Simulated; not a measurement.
# From PBE to G0W0: HfSeS (1T monolayer (Janus))

Aim: the quasiparticle gap of HfSeS (1T monolayer (Janus)), starting from PBE.

Program: an electronic-structure code. Level of theory: PBE, then G0W0 on it, plane waves, PAW. Results are calculated unless marked as measured.

### 1. The starting structure

The cell holds 3 atoms: 1 Hf, 1 S and 1 Se. Cell: a = 3.718 Å, b = 3.718 Å, c = 29.200 Å, α = 90.0°, β = 90.0°, γ = 120.0°. Vacuum lies along c.

The structure was relaxed with PBE. The runs that relaxed it are not among those shown. Spin-orbit coupling is left out unless a step names it. The Coulomb interaction is cut off across the vacuum.

### 2. The PBE band structure

Levels along a band path, at the cheap level, show where the edges lie and whether the meshes to come will hold them.

This step: DFT, PBE, plane waves, PAW; PAW set soft_1.

File input.yaml:

```yaml
crystal:
  lattice:
    - [3.7179336026, 0.0, 0.0]
    - [-1.8589668013, 3.2198249494, 0.0]
    - [0.0, 0.0, 29.2]
  atoms:
    - { symbol: Hf, position: [0.0, 0.0, 0.5040334804] }
    - { symbol: S, position: [0.3333333333, 0.6666666667, 0.5515380749] }
    - { symbol: Se, position: [0.6666666667, 0.3333333333, 0.4484619251] }
  periodic: [true, true, false]
kpoints:
  mp_grid: { grid: [6, 6, 1] }
  band_path:
    path:
      - [0, 0, 0]
      - [0.5, 0, 0]
      - [0.3333333333333, 0.3333333333333, 0]
      - [0, 0, 0]
    npoints: 10
hamiltonian:
  xc: pbe
  pseudopotentials: { kind: paw, paw: { folder: soft_1 } }
scf:
  occupations: { method: fermi_dirac, width: 0.02 }
  n_extra_bands: 5
output:
  eigenvalues: true
  write_density: true
  write_potential: true
  elf: true
  volumetric_format: npy
```

Run with:

```
$ dft run input.yaml --threads 4 --pin off --max-ram 17510MiB --backend cpu --events-out ev --progress --plain --runs-dir out
```

Numbers of over 12 decimals in the logs are rounded to 6 here.

The program printed:

```text
scf.n_extra_bands = 5 over 24 filled bands (N_el = 48.0): the run solves 29 bands
Engine: dft, aarch64-unknown-linux-gnu
Pseudopotentials: kind: paw
Pseudopotential: Hf, paw, valence charge 26, recommended cutoff 420 eV (normal), soft_1/Hf.paw
Pseudopotential: S, paw, valence charge 6, recommended cutoff 420 eV (normal), soft_1/S.paw
Pseudopotential: Se, paw, valence charge 16, recommended cutoff 420 eV (normal), soft_1/Se.paw
Functional definition: PBE
  parameter kappa = 0.804
  parameter beta = 0.066725
  exchange = pbe_x(kappa = kappa, mu = beta*pi^2/3)
  correlation = pbe_c(beta = beta)
Crystal: 3 atoms, lattice volume = 349.556 Å³
Basis set: ecut = 420 eV, 6865 PW (Γ)
Bands: 29, of which v1, the nominal top of the filled ones, is band 24 counted from 1 (23 counted from 0)
Symmetry: 6 space group operations
Space group: P3m1 (ITA 156), of the structure as read, at distance tolerance 7.0e-5 Å
k-points: 7 of 36 (time reversal used)
Non-local potential: Hf, projectors of the file, l = 0: 3, l = 1: 2, l = 2: 2, l = 3: 3
Non-local potential: S, projectors of the file, l = 0: 2, l = 1: 2, l = 2: 1
Non-local potential: Se, projectors of the file, l = 0: 2, l = 1: 2, l = 2: 3, l = 3: 1
PAW form: soft (Blöchl's): semilocal exchange-correlation on the pseudo side does not see the compensation charge
PAW one-centre angular grid: Hf, 590 points (default); XC on 64 Gauss nodes
PAW one-centre angular grid: S, 110 points (default); XC on 64 Gauss nodes
PAW one-centre angular grid: Se, 590 points (default); XC on 64 Gauss nodes
Initial density: superposition of atomic densities (neutral atoms: chi_scale 0, normalization atom)
Initial wavefunctions: pseudopotential atomic-orbital guess
Functional: x = pbe(κ = 0.804, μ = 0.219515), c = pbe(β = 0.066725)
SCF iter   1: F=—  HF=-22098.474157 eV  |F-HF|=—  |Δ(HF+E_count)|=         —  Δρ=2.17e-2  dr2=2.73e0  ethr=3.10e-3  ⟨swp⟩=14.9  Hψ=1398  notcnv=0
preconditioner: auto → Resta (q_TF=auto, 1.960 Å⁻¹)  ε∞=1.8  [insulator: Δε(μ)=1.671 eV  Ē_g=11.815 eV  σ=0.020 eV  W_gap=1.00  n_scr=24 (ndim 8)  ℏωp=10.9 eV  f_vac=0.770  D(μ)=0.00/eV (n_scr^D=0)  ε∞_Penn≈1.8  vacuum switching on, ρ_ref=1.0e-2 e/Å³]
SCF iter   2: F=—  HF=-22097.787589 eV  |F-HF|=—  |Δ(HF+E_count)|=   6.87e-1  Δρ=9.09e-3  dr2=4.51e-1  ethr=3.10e-3  ⟨swp⟩=4.9  Hψ=525  notcnv=0  defer=7
SCF iter   3: F=—  HF=-22097.719273 eV  |F-HF|=—  |Δ(HF+E_count)|=   6.83e-2  Δρ=5.08e-3  dr2=1.27e-1  ethr=9.39e-4  ⟨swp⟩=3.9  Hψ=407  notcnv=0  defer=7
SCF iter   4: F=—  HF=-22097.712256 eV  |F-HF|=—  |Δ(HF+E_count)|=   7.02e-3  Δρ=2.53e-3  dr2=6.72e-2  ethr=2.64e-4  ⟨swp⟩=3.9  Hψ=397  notcnv=0  defer=7
SCF iter   5: F=—  HF=-22097.707559 eV  |F-HF|=—  |Δ(HF+E_count)|=   4.70e-3  Δρ=1.24e-3  dr2=1.31e-2  ethr=1.40e-4  ⟨swp⟩=4.0  Hψ=339  notcnv=0  defer=6
SCF iter   6: F=—  HF=-22097.707651 eV  |F-HF|=—  |Δ(HF+E_count)|=   9.21e-5  Δρ=6.15e-4  dr2=2.53e-3  ethr=2.73e-5  ⟨swp⟩=3.1  Hψ=343  notcnv=0  defer=6
SCF iter   7: F=—  HF=-22097.707750 eV  |F-HF|=—  |Δ(HF+E_count)|=   9.86e-5  Δρ=1.70e-4  dr2=1.24e-4  ethr=5.27e-6  ⟨swp⟩=3.0  Hψ=423  notcnv=0  defer=6
SCF iter   8: F=—  HF=-22097.707669 eV  |F-HF|=—  |Δ(HF+E_count)|=   8.06e-5  Δρ=6.57e-5  dr2=1.50e-5  ethr=2.59e-7  ⟨swp⟩=2.7  Hψ=416  notcnv=0  defer=6
SCF iter   9: F=—  HF=-22097.707628 eV  |F-HF|=—  |Δ(HF+E_count)|=   4.16e-5  Δρ=2.05e-5  dr2=1.07e-6  ethr=3.13e-8  ⟨swp⟩=2.9  Hψ=444  notcnv=0  defer=6
SCF iter  10: F=-22097.707628 eV  HF=-22097.707628 eV  |F-HF|=2.65e-8  |Δ(HF+E_count)|=   3.08e-7  Δρ=4.34e-6  dr2=6.17e-8  ethr=2.08e-10  ⟨swp⟩=13.7  Hψ=1102  notcnv=0
SCF 1 converged in 10 iterations: F = -22097.707628 eV  dr2 = 6.17e-8
  greatest PAW one-centre occupation: 1.000 electrons in one spin orbital (limit 2), on the Se atom at site 2 (counted from 0), in its partial waves of l = 2
NSCF: frozen V_eff on 31 k-points
WARN: The output density's exchange-correlation potential varies sharply where the density is thin. Do not read a vacuum level from v_tot or v_xc, or from such a field of the output density. On a cell that repeats whose density bears no net charge and no dipole along the vacuum's axis use v_es (v_loc + v_h of the components); under efield.dipole_correction with no amplitude use v_es + v_field, which holds any externa [...]
SCF converged after 10 iterations
Free energy (F): -22097.707628 eV
Harris-Foulkes:  -22097.707628 eV  (|F-HF|=2.65e-8)
Internal energy: -22097.707628 eV  (E = F + TS)
E sigma→0 (E₀):  -22097.707628 eV
Fermi energy:    -5.390553 eV
--- Per-component energies (eV) ---
  E_band       = -1308.352928
  E_kinetic    = 620.225235
  E_local      = -115067.894819  (includes V_loc(G=0)·N_el)
  E_nonlocal   = -259.540898
  E_hartree    = 57040.796711
  E_xc         = -439.739316
  E_vxc        = -426.742842  (∫ρ·V_xc dr)
  E_paw        = -10435.664213  (= ΣΔE_a)
  E_vpaw       = -256.010632  (= ΣTr[D̂ρ^β])
  E_aug_tail   = -0.000294  (compensation charges beyond the density's cutoff)
  E_ewald      = 46444.109967
  E_smearing   = -0.000000  (= −TS)
  E_closure    = 0.000000  (closes the sum)
  Σ components = -22097.707628   (vs F -22097.707628, Δ=0.00e0)
--- Band table (eV; the first three rows and the last of 7) ---
  k-point 0: bands = [... 20 lower, -8.6575, -6.9588, -5.8132, -5.8132, -4.1931, -4.1931, -3.5630, -1.2543, ... 1 higher]
  k-point 1: bands = [... 20 lower, -8.5444, -7.4363, -6.5629, -6.4225, -4.3249, -3.4335, -3.0066, -1.5180, ... 1 higher]
  k-point 2: bands = [... 20 lower, -8.5543, -8.4590, -6.9655, -6.8885, -4.7992, -2.6525, -2.4565, -0.7460, ... 1 higher]
  k-point 6: bands = [... 20 lower, -9.2789, -8.0045, -7.9050, -7.8103, -3.5050, -2.8984, -2.6149, -0.6563, ... 1 higher]
```

The job ended after 5 s (4 threads of Arm Neoverse V2, shared host; peak memory 0.64 GiB).

Numbers from this step:

| Item | Value |
| --- | --- |
| filled bands | 24 |
| gap | 0.8535 eV |
| valence top at | Γ |
| conduction bottom at | M |
| least direct gap | 1.620 eV |
| cell height | 29.2 Å |
| thickness between outer atoms | 3.010 Å |
| ionisation potential (top face) | 5.797 eV |
| electron affinity (top face) | 4.944 eV |

The gap is indirect, with the least direct gap 0.77 eV higher.

The electronic bands at the labelled points (eV, zero at the top of the highest nominally filled band):

| point | band 21 | band 22 | band 23 | band 24 | band 25 | band 26 | band 27 | band 28 |
| --- | --- | --- | --- | --- | --- | --- | --- | --- |
| Γ | -2.84 | -1.15 | 0.00 | 0.00 | 1.62 | 1.62 | 2.25 | 4.56 |
| halfway | -2.66 | -2.51 | -0.92 | -0.82 | 1.23 | 2.83 | 3.10 | 4.45 |
| M | -2.69 | -2.55 | -1.55 | -1.12 | 0.85 | 3.47 | 3.52 | 5.51 |
| halfway | -2.82 | -2.40 | -2.04 | -1.62 | 1.68 | 3.19 | 3.40 | 4.98 |
| K | -3.47 | -2.19 | -2.09 | -2.00 | 2.31 | 2.91 | 3.20 | 5.16 |
| halfway | -2.89 | -2.44 | -1.55 | -0.85 | 1.86 | 2.29 | 3.49 | 4.46 |
| Γ | -2.84 | -1.15 | 0.00 | 0.00 | 1.62 | 1.62 | 2.25 | 4.56 |

Valence density in the ca plane at fractional y = 0.000, with atoms of Hf within 0.2 Å of it. It is the smooth field of the valence electrons, not physical close to the nuclei.

Ten steps, logarithmic in the rise over the least value, from '0' (0 e/Å³) to '9' (45 e/Å³), each cell a mean:
```
00000000000000000000002698510000000000000000
00000000000000000000001354210000000000000000
00000000000000000000001111100000000000000000
00000000000000000001110000011000000000000000
00000000000000000001110000011100000000000000
00000000000000000001110000011100000000000000
00000000000000000000110011010000000000000000
00000000000000000000001233100000000000000000
00000000000000000000002577410000000000000000
00000000000000000000003799510000000000000000
```
Columns run along c (16.0 Å, from fractional 0.20 to 0.75 of the cell), rows up along a (3.7 Å). Atoms in or near the plane, at fractional coordinates: Hf at (0.50, 0.00).

ELF in the ca plane at fractional y = 0.000, with atoms of Hf within 0.2 Å of it. It is the smooth field of the valence electrons, not physical close to the nuclei.

Ten even steps from '0' (0.00) to '9' (0.85), each cell a mean:
```
00000000000000000001104999820000000000000000
00000000000000000123322687412221000000000000
00000000000000001356763222246653100000000000
00000000000000014678886312478875310000000000
00000000000000125788887423689986410000000000
00000000000000024788887423689886410000000000
00000000000000013567874211367764200000000000
00000000000000001235542355224431000000000000
00000000000000000011213899621110000000000000
00000000000000000000005999830000000000000000
```
Columns run along c (16.0 Å, from fractional 0.20 to 0.75 of the cell), rows up along a (3.7 Å). Atoms in or near the plane, at fractional coordinates: Hf at (0.50, 0.00).

### 3. One-shot GW

Now the one-shot GW correction: screening in the RPA, then the self-energy of the levels asked for. This step takes PAW set soft_1 files.

This step: G0W0 on PBE, plane waves, PAW; PAW set soft_1.

input.yaml, the sections that differ from step 2:

```yaml
kpoints:
  mp_grid: { grid: [6, 6, 1] }
scf:
  occupations: { method: fixed }
  convergence: { dr2_threshold: 1.0e-10 }
gw:
  n_empty_bands: 677
  ecut_chi: 90.0
  qp_bands: [v2, c2]
  qp_kpoints: band_edges
  screening: { model: contour_deformation }
# crystal, hamiltonian: as in step 2
# output: removed
```

The program printed:

```text
[...]
Crystal: 3 atoms, lattice volume = 349.556 Å³
Basis set: ecut = 420 eV, 6865 PW (Γ)
Bands: 29, of which v1, the nominal top of the filled ones, is band 24 counted from 1 (23 counted from 0)
Symmetry: 6 space group operations
[...]
k-points: 7 of 36 (time reversal used)
[...]
SCF iter   1: F=—  HF=-22098.471166 eV  |F-HF|=—  |Δ(HF+E_count)|=         —  Δρ=2.16e-2  dr2=2.71e0  ethr=3.10e-3  ⟨swp⟩=6.7  Hψ=928  notcnv=0  defer=19
[...]
SCF iter  14: F=-22097.707628 eV  HF=-22097.707628 eV  |F-HF|=7.28e-11  |Δ(HF+E_count)|=  2.18e-11  Δρ=6.19e-8  dr2=1.73e-11  ethr=1.00e-12  ⟨swp⟩=18.9  Hψ=1132  notcnv=0
SCF 1 converged in 14 iterations: F = -22097.707628 eV  dr2 = 1.73e-11
[...]
NSCF: frozen V_eff on 7 k-points
G₀W₀ screening: q 1/7
[... further progress lines ...]
SCF converged after 14 iterations
Free energy (F): -22097.707628 eV
[...]
Internal energy: -22097.707628 eV  (E = F + TS)
E sigma→0 (E₀):  -22097.707628 eV
Fermi energy:    -5.813366 eV
[...]
--- Band table (eV; the first three rows and the last of 7) ---
  k-point 0: bands = [... 20 lower, -8.6576, -6.9589, -5.8134, -5.8134, -4.1931, -4.1931, -3.5630, -1.2543, ... 1 higher]
  k-point 1: bands = [... 20 lower, -8.5444, -7.4364, -6.5631, -6.4226, -4.3250, -3.4335, -3.0066, -1.5180, ... 1 higher]
  k-point 2: bands = [... 20 lower, -8.5544, -8.4591, -6.9656, -6.8886, -4.7992, -2.6526, -2.4566, -0.7461, ... 1 higher]
  k-point 6: bands = [... 20 lower, -9.2790, -8.0045, -7.9051, -7.8104, -3.5050, -2.8984, -2.6149, -0.6564, ... 1 higher]
--- G₀W₀: contour deformation, 7 samples at zero and on the imaginary axis and 2 off it, 36 q-points, 677 empty bands' worth ---
  eigenvalues of the whole cell's RPA ε∞ on this k-mesh (on a slab, of 1 + 4πα/V) = 1.1617, 3.8561, 3.8561; static W/v taken at q = 0 is 0.475221
  bands read: the sum over 701 bands ends inside a degenerate multiplet in 1 slot, whose members it reads at an even weight; the widest, k=0: bands 701 to 702 (counted from 1) at 1/2 each
  gw.qp_kpoints: band_edges: 6 of 7 stored k-points solved, in 1 pass; an edge of the gap read off the rows below is read off those points alone
    valence top: of the k-points left out ik 5 came nearest to being solved in a further pass, in band 24 (counted from 1, as in the quasiparticle table): it holds the edge there only if its correction is more favourable than any solved in that band by at least 1.485 eV; those differ by 0.090 eV
    conduction bottom: of the k-points left out ik 5 came nearest to being solved in a further pass, in band 25 (counted from 1, as in the quasiparticle table): it holds the edge there only if its correction is more favourable than any solved in that band by at least 0.868 eV; those differ by 0.096 eV
    ik  band        ε_KS         Σx   Σc(E_QP)       V_xc       Z   E_QP_lin       E_QP  E_QP is
     0    23     -5.8134   -18.0345     1.4144   -16.0558  0.7182    -6.3915    -6.3777  root
     0    24     -5.8134   -18.0345     1.4144   -16.0558  0.7182    -6.3915    -6.3777  root
     0    25     -4.1931   -10.7641    -4.5026   -15.8368  0.7118    -3.6071    -3.6231  root
     0    26     -4.1931   -10.7641    -4.5026   -15.8368  0.7118    -3.6071    -3.6231  root
     1    23     -6.5631   -17.3716     1.9092   -14.8189  0.7047    -7.2278    -7.2065  root
     1    24     -6.4226   -17.4685     1.3598   -15.5491  0.7120    -6.9969    -6.9823  root
     1    25     -4.3250   -10.4065    -4.2878   -15.2250  0.7145    -3.7808    -3.7943  root
     1    26     -3.4335   -11.2579    -4.6346   -16.4395  0.6949    -2.8722    -2.8865  root
     2    23     -6.9656   -17.5655     2.0568   -14.8708  0.6964    -7.6268    -7.6035  root
     2    24     -6.8886   -17.6853     1.7675   -15.2973  0.7052    -7.5293    -7.5091  root
     2    25     -4.7992   -10.0291    -3.9750   -14.4919  0.7198    -4.3010    -4.3114  root
     2    26     -2.6526   -11.2976    -5.3017   -17.1957  0.6783    -2.0418    -2.0562  root
     3    23     -7.3645   -17.5023     2.2525   -14.5732  0.6894    -8.0702    -8.0412  root
     3    24     -6.9329   -17.9085     1.9498   -15.3092  0.7048    -7.6050    -7.5824  root
     3    25     -4.9598   -10.1839    -3.8154   -14.4737  0.7199    -4.4757    -4.4853  root
     3    26     -2.3405   -11.6403    -5.6516   -17.9300  0.6775    -1.6773    -1.7024  root
     4    23     -7.3659   -17.2687     1.7758   -14.9171  0.6897    -7.9588    -7.9417  root
     4    24     -6.6630   -17.7485     1.9913   -15.1223  0.7016    -7.3186    -7.2979  root
     4    25     -3.9490   -10.3241    -4.5167   -15.3675  0.7052    -3.4078    -3.4224  root
     4    26     -3.5255   -10.6844    -4.2997   -15.4846  0.7014    -3.0116    -3.0250  root
     6    23     -7.9051   -17.6013     2.5872   -14.3259  0.6798    -8.6212    -8.5932  root
     6    24     -7.8104   -17.7691     2.3126   -14.8416  0.6729    -8.4519    -8.4252  root
     6    25     -3.5050   -10.1811    -4.9523   -15.6959  0.7032    -2.9252    -2.9426  root
     6    26     -2.8984   -11.0285    -4.9080   -16.4964  0.6862    -2.3204    -2.3385  root
```

Run time: 12 min. Hardware: 4 threads; peak memory 8.4 GiB; 48 min of CPU time.

This step gave:

- bands summed: 701
- plane waves in the screening matrix: 651
- q-points in the mesh: 36
- G0W0 gap on the mesh: 1.892 eV
- k of the valence top: 0, 0, 0
- k of the conduction bottom: 0, -0.5, 0
- starting gap on the mesh: 0.8536 eV
- Z at the valence top: 0.7182
- Z at the conduction bottom: 0.7199
- least direct G0W0 gap on the computed points: 2.755 eV

The gap on the mesh goes from 0.85 eV to 1.89 eV, a correction of +1.04 eV. Between the two edge states, bare exchange in place of the xc potential would open the gap by 6.27 eV, and correlation takes back 5.23 eV.

[end of part 1 of 2]

[Paths, hosts, dates, memory and timing lines, banners, echoed tables and standing remarks are left out of the program output.]

[Logs are printed without paths, hosts, clocks, repeated set-up lines and the standing remarks that a program may print on its own settings, such as how far it seeks lower states.]

[Runs of the session that timed out or met a known fault of the program may be left out.]

[Cells called generated may have been cut or substituted from an entry of the Crystallography Open Database or the Materials Project.]

[Hosts, paths, dates, database ids (printed as entryN), source tags and the programs' standing remarks are cut or masked in the printed files.]
